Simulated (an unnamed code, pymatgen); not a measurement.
## NaZn2Ga2: calculated diffraction lines

```cif
data_sample
_cell_length_a 4.25094
_cell_length_b 4.25094
_cell_length_c 11.03161
_cell_angle_alpha 90.0000
_cell_angle_beta 90.0000
_cell_angle_gamma 90.0000
_space_group_name_H-M_alt 'I4/mmm'
_space_group_IT_number 139
loop_
_space_group_symop_operation_xyz
  'x,y,z'
  '-x,-y,-z'
  '-y,x,z'
  'y,-x,-z'
  '-x,-y,z'
  'x,y,-z'
  'y,-x,z'
  '-y,x,-z'
  'x,-y,-z'
  '-x,y,z'
  '-y,-x,-z'
  'y,x,z'
  '-x,y,-z'
  'x,-y,z'
  'y,x,-z'
  '-y,-x,z'
  'x+1/2,y+1/2,z+1/2'
  '-x+1/2,-y+1/2,-z+1/2'
  '-y+1/2,x+1/2,z+1/2'
  'y+1/2,-x+1/2,-z+1/2'
  '-x+1/2,-y+1/2,z+1/2'
  'x+1/2,y+1/2,-z+1/2'
  'y+1/2,-x+1/2,z+1/2'
  '-y+1/2,x+1/2,-z+1/2'
  'x+1/2,-y+1/2,-z+1/2'
  '-x+1/2,y+1/2,z+1/2'
  '-y+1/2,-x+1/2,-z+1/2'
  'y+1/2,x+1/2,z+1/2'
  '-x+1/2,y+1/2,-z+1/2'
  'x+1/2,-y+1/2,z+1/2'
  'y+1/2,x+1/2,-z+1/2'
  '-y+1/2,-x+1/2,z+1/2'
loop_
_atom_site_label
_atom_site_type_symbol
_atom_site_fract_x
_atom_site_fract_y
_atom_site_fract_z
_atom_site_occupancy
  Ga1 Ga 0.500000 0.500000 0.11436 1
  Zn1 Zn 0.500000 0.000000 0.250000 1
  Na1 Na 0.000000 0.000000 0.000000 1
```

A made-up structure: cell and coordinates come from a PBE relaxation of a made-up starting structure.

Predict the lines for Cu Kα (mean) X-rays, λ = 1.54184 Å, 5° to 90° (the 25 strongest lines), with isotropic B of 0.93 Å² (Ga), 0.88 Å² (Zn) and 1.19 Å² (Na).

```tsv
2θ (°)	d (Å)	I	hkl
16.069	5.5158	45.8	002
22.414	3.9666	63.0	101
32.187	2.7811	36.9	103
33.965	2.6394	100.0	112
42.533	2.1255	72.0	200
44.588	2.0321	85.7	114
45.748	1.9833	11.5	202
46.367	1.9583	27.0	105
48.598	1.8735	14.4	211
49.580	1.8386	7.0	006
54.324	1.6887	14.2	213
58.880	1.5685	5.7	116
61.720	1.5029	20.4	220
64.233	1.4501	3.6	222
64.727	1.4402	17.0	215
67.340	1.3905	9.7	206
67.982	1.3790	6.3	008
71.331	1.3222	2.7	303
72.353	1.3060	16.0	312
79.284	1.2084	24.2	314
80.571	1.1923	3.9	305
82.234	1.1723	2.6	321
82.983	1.1636	4.8	226
83.582	1.1568	12.4	208
86.733	1.1227	2.8	323
```

The strongest lines are 112 at 33.97°, 114 at 44.59° and 200 at 42.53°. These are simulated lines (pymatgen; kinematic powder X-ray diffraction, neutral independent atoms without anomalous dispersion, Lorentz-polarisation factor of an unpolarised beam without monochromator).

Intensity goes as |F|² × multiplicity × Lorentz-polarisation factor, with F = Σ f exp(−B s²) × Σ exp 2πi(hx + ky + lz) over the elements, s = sin θ/λ (f in electrons):

| hkl | s (Å⁻¹) | Ga: f·T × phase sum | Zn: f·T × phase sum | Na: f·T × phase sum | abs F | m | LP | I |
| --- | --- | --- | --- | --- | --- | --- | --- | --- |
| 112 | 0.189 | 24.50 × (0.53) | 23.92 × (4.00) | 8.12 × (2.00) | 125.0 | 8 | 20.7 | 100.0 |
| 105 | 0.255 | 21.61 × (3.60) | 21.04 × (0.00) | 6.96 × (2.00) | 91.7 | 8 | 10.4 | 27.0 |
| 222 | 0.345 | 17.91 × (0.53) | 17.27 × (-4.00) | 5.45 × (2.00) | 48.6 | 8 | 5.0 | 3.6 |

For 112, |F| is 60 % of what all atoms in phase would give; for 222 it is 32 %.

Wall times of the underlying runs (NaZn2Ga2), all on 4 threads of Intel Xeon Platinum 8375C at 2.90GHz (Ice Lake), shared host:

| program | run | level | atoms | k-mesh | cutoff | wall time |
| --- | --- | --- | --- | --- | --- | --- |
| pymatgen | X-ray powder pattern | – | – | – | – | 1.2 s |
| unnamed code | cell relaxation | PBE | 5 | 9×9×9 | 420 eV | 21 s |

[Logs are printed without paths, hosts, clocks, repeated set-up lines and the standing remarks that a program may print on its own settings, such as how far it seeks lower states.]

[A formula made up here can match a known compound.]
